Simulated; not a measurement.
## Pd(100) / 4 layers Rh(100) / Pd(100): conductance against the plane-wave cutoff

A convergence study of Pd(100) / 4 layers Rh(100) / Pd(100) over the plane-wave cutoff.

Main program and level: unnamed code; plane-wave DFT, PBE, PAW files; ballistic transport by layer matching (Landauer), zero bias.

This is a report of a sequence of runs, with most program output left out.

## (1) Starting point

The cell holds 12 atoms: 8 Pd and 4 Rh. Cell: a = 2.751 Å, b = 2.751 Å, c = 22.830 Å, α = 90.0°, β = 90.0°, γ = 90.0°. It derives from Pd and Rh. Regions: lead, 8 atoms (8 Pd); films, 4 atoms (4 Rh). The structure is stacked along c, and the current runs across the ab planes.

## (2) Rung 1

This rung of a ladder sets the plane-wave cutoff to 150 eV, coarser than advised. Energies from -0.27 to 0.27 eV in steps of 0.036 eV cover the slope of the Fermi function at 300 K, so the program can form a conductance.

File input.yaml:

```yaml
crystal:
  lattice:
    - [2.7505039575, 0.0, 0.0]
    - [0.0, 2.7505039575, 0.0]
    - [0.0, 0.0, 22.8301086254]
  atoms:
    - { symbol: Pd, position: [0.0, 0.0, 0.0425950667] }
    - { symbol: Pd, position: [0.5, 0.5, 0.1277852001] }
    - { symbol: Pd, position: [0.0, 0.0, 0.2129753336] }
    - { symbol: Pd, position: [0.5, 0.5, 0.298165467] }
    - { symbol: Rh, position: [0.0, 0.0, 0.3805704003] }
    - { symbol: Rh, position: [0.5, 0.5, 0.4601901334] }
    - { symbol: Rh, position: [0.0, 0.0, 0.5398098666] }
    - { symbol: Rh, position: [0.5, 0.5, 0.6194295997] }
    - { symbol: Pd, position: [0.0, 0.0, 0.701834533] }
    - { symbol: Pd, position: [0.5, 0.5, 0.7870246664] }
    - { symbol: Pd, position: [0.0, 0.0, 0.8722147999] }
    - { symbol: Pd, position: [0.5, 0.5, 0.9574049333] }
kpoints:
  mp_grid: { grid: [11, 11, 2] }
hamiltonian:
  xc: pbe
scf:
  occupations: { method: fermi_dirac, width: 0.1 }
output:
  transmission:
    leads: [[0, 1]]
    kmesh: [18, 18]
    e_range: [-0.27, 0.27]
    de: 0.036
basis:
  ecutwfc: 150
```

On the command line:

```sh
dft run input.yaml --threads 4 --pin off --max-ram 8192MiB --backend cpu --events-out ev --progress --plain --runs-dir out
```

It took 25 s on 4 threads of Arm Neoverse V2, shared host; peak memory 1.2 GiB; 93 s of CPU time.

The run finished; it serves as a test, and its numbers are not taken as the result.

## (3) Rung 2

This rung of a ladder sets the plane-wave cutoff to 200 eV, coarser than advised.

Edit input.yaml of step 2 so:

```diff
@@ -31,2 +31,2 @@
 basis:
-  ecutwfc: 150
+  ecutwfc: 200
```

Elapsed: 43 s, on 4 threads; peak memory 1.7 GiB.

The run finished; it serves as a test, and its numbers are not taken as the result.

## (4) Rung 3

This rung of a ladder sets the plane-wave cutoff to 250 eV, coarser than advised.

Edit input.yaml of step 3 so:

```diff
@@ -31,2 +31,2 @@
 basis:
-  ecutwfc: 200
+  ecutwfc: 250
```

It took 18 s on 4 threads; peak memory 0.7 GiB; 60 s of CPU time.

The run finished; it serves as a test, and its numbers are not taken as the result.

## (5) Rung 4

This rung of a ladder sets the plane-wave cutoff to 300 eV, coarser than advised.

Edit input.yaml of step 4 so:

```diff
@@ -31,2 +31,2 @@
 basis:
-  ecutwfc: 250
+  ecutwfc: 300
```

The job ended after 21 s (4 threads; peak memory 0.81 GiB; 76 s of CPU time).

The run finished; it serves as a test, and its numbers are not taken as the result.

## (6) Rung 5

This rung of a ladder sets the plane-wave cutoff to 360 eV, coarser than advised.

Edit input.yaml of step 5 so:

```diff
@@ -31,2 +31,2 @@
 basis:
-  ecutwfc: 300
+  ecutwfc: 360
```

Run time: 29 s. Hardware: 4 threads; peak memory 0.92 GiB.

The run finished; it serves as a test, and its numbers are not taken as the result.

## (7) Rung 6

This rung of a ladder sets the plane-wave cutoff to 420 eV.

Edit input.yaml of step 6 so:

```diff
@@ -31,2 +31,2 @@
 basis:
-  ecutwfc: 360
+  ecutwfc: 420
```

The job ended after 38 s (4 threads; peak memory 1.1 GiB).

This step gave:

```yaml
free_energy: -81394.3324 eV
energy_at_zero_smearing: -81393.9874 eV
fermi_energy: 20.72 eV
cell_area: 7.565 Å²
step_of_the_lead_s_potential: 7.8 meV
ballistic_conductance_of_the_lead: 1.60e15 S/m²
estimated_errors_of_the_lead_s_conductance: 0, 11.2, 10.2 % (band edges, k-mesh, distance from neutral)
lead_conductance_per_cell: 1.560 G₀
conductance_of_the_junction: 9.45e14 S/m²
junction_conductance_per_cell: 0.9231 G₀
estimated_errors_of_the_junction_s_conductance: 0.2, 0.6, 10.9, 9.5, 7 % (energy step, band edges, k-mesh, leads' steps, distance from neutral)
area_resistance_that_the_stack_adds_contact_term_taken_off_spin_by_spin: 0.4317 fΩ m²
```

Per spin. Transmission, zone mean against energy, zero at the Fermi level:

```
energy (eV)  transmission, zone mean
     -0.270                     1.42
     -0.234                     1.42
     -0.198                     1.46
     -0.162                     1.34
     -0.126                     1.25
     -0.090                     1.18
     -0.054                     1.06
     -0.018                    0.929
      0.018                    0.898
      0.054                    0.842
      0.090                    0.805
      0.126                    0.719
      0.162                    0.741
      0.198                    0.695
      0.234                    0.592
      0.270                    0.539
```

The lead's potential steps by 7.8 meV from period to period, small in itself. The program estimates the junction's conductance to 11 % from the k-mesh, 7 % from the leads' distance from neutral and 9.5 % from their steps.

## (8) Rung 7

This rung of a ladder sets the plane-wave cutoff to 500 eV.

Edit input.yaml of step 7 so:

```diff
@@ -31,2 +31,2 @@
 basis:
-  ecutwfc: 420
+  ecutwfc: 500
```

Elapsed: 52 s, on 4 threads; peak memory 1.3 GiB.

This step gave:

| Property | Result |
| --- | --- |
| free energy | -81394.3592 eV |
| energy at zero smearing | -81394.0141 eV |
| estimated errors of the lead's conductance | 0, 11.2, 10 % (band edges, k-mesh, distance from neutral) |
| lead conductance per cell | 1.561 G₀ |
| conductance of the junction | 9.46e14 S/m² |
| junction conductance per cell | 0.9239 G₀ |
| estimated errors of the junction's conductance | 0.1, 0.2, 10.9, 8.6, 7 % (energy step, band edges, k-mesh, leads' steps, distance from neutral) |
| area resistance that the stack adds (contact term taken off, spin by spin) | 0.4315 fΩ m² |

Per spin. The transmission, zone mean by energy, zero at the Fermi level:

```
energy (eV)  transmission, zone mean
     -0.270                     1.42
     -0.234                     1.42
     -0.198                     1.46
     -0.162                     1.34
     -0.126                     1.25
     -0.090                     1.18
     -0.054                     1.06
     -0.018                    0.929
      0.018                    0.898
      0.054                    0.842
      0.090                    0.805
      0.126                    0.725
      0.162                    0.741
      0.198                    0.695
      0.234                    0.592
      0.270                    0.539
```

The conductance of the junction is 9.5e14 S/m², 0.080 % over the 9.5e14 S/m² of the last finished run, within the error estimates, leads' steps apart, of 11 and 11 %.

## (9) Rung 8

This rung of a ladder sets the plane-wave cutoff to 600 eV.

Edit input.yaml of step 8 so:

```diff
@@ -31,2 +31,2 @@
 basis:
-  ecutwfc: 500
+  ecutwfc: 600
```

Elapsed: 75 s, on 4 threads; peak memory 1.6 GiB; 4.5 min of CPU time.

Numbers from this step:

```
free energy                                                                : -81394.3644 eV
energy at zero smearing                                                    : -81394.0193 eV
lead conductance per cell                                                  : 1.562 G₀
conductance of the junction                                                : 9.47e14 S/m²
junction conductance per cell                                              : 0.9242 G₀
estimated errors of the junction's conductance                             : 0.3, 39.4, 10.9, 59, 6.9 % (energy step, band edges, k-mesh, leads' steps, distance from neutral)
area resistance that the stack adds (contact term taken off, spin by spin) : 0.4313 fΩ m²
```

The conductance of the junction is 9.5e14 S/m², 0.037 % over the 9.5e14 S/m² of the last finished run, within the error estimates, leads' steps apart, of 11 and 39 %. The estimate from the leads' steps, 59 %, is larger still.

## (10) Cost and result by level

Times are for 4 threads of Arm Neoverse V2, shared host. Results by setting:

```
no.  rung (eV)  conductance of the junction (S/m²)  area resistance that the stack adds (contact term taken off, spin by spin) (fΩ m²)  time  memory (GiB)
  1        420                             9.45e14                                                                              0.4317  38 s           1.1
  2        500                             9.46e14                                                                              0.4315  52 s           1.3
  3        600                             9.47e14                                                                              0.4313  75 s           1.6
```

The runs together. The transmission, zone mean by energy, zero at the Fermi level:

```
energy (eV)    420  500 = 600
     -0.270   1.42       1.42
     -0.234   1.42       1.42
     -0.198   1.46       1.46
     -0.162   1.34       1.34
     -0.126   1.25       1.25
     -0.090   1.18       1.18
     -0.054   1.06       1.06
     -0.018  0.929      0.929
      0.018  0.898      0.898
      0.054  0.842      0.842
      0.090  0.805      0.805
      0.126  0.719      0.725
      0.162  0.741      0.741
      0.198  0.695      0.695
      0.234  0.592      0.592
      0.270  0.539      0.539
```

## (11) Outcome

```
conductance, plane-wave cutoff 420 : 0.9454×10¹⁵ S/m²
conductance, plane-wave cutoff 500 : 0.9462×10¹⁵ S/m²
conductance, plane-wave cutoff 600 : 0.9465×10¹⁵ S/m²
```

In words: Over the ladder the conductance spans 66 %. Distance from the last rung (600, 75 s): 150: 20 % in 25 s; 200: 40 % in 43 s; 250: 37 % in 18 s; 300: 3.7 % in 21 s; 360: 0.11 % in 29 s; 420: 0.12 % in 38 s; 500: 0.037 % in 52 s. From 360 on, every rung lies within 2 % of the last, at 39 % of its time. That rung is coarser than advised, so other results of it aren't to be trusted. The area resistance, a difference of two terms and so more sensitive, spans 0.431 to 0.432 fΩ m² over the rungs at advised settings. The last rung is a reference, not a proven limit, and errors from the settings that all rungs share don't show in this ladder. Among the rungs at advised settings, the program's error estimates for the conductances, leads' steps apart, run from 11 to 39 %. Among the rungs at advised settings, the program's estimate of the error from the leads' steps alone runs to 59 %, although the steps are small; only longer leads would test it. Rh(100) is stretched by 2.3 % in plane to fit Pd(100), at its own atomic volume.

[Logs are printed without paths, hosts, clocks, repeated set-up lines and the standing remarks that a program may print on its own settings, such as how far it seeks lower states.]

[Hosts, paths, dates, database ids (printed as entryN), source tags and the programs' standing remarks are cut or masked in the printed files.]
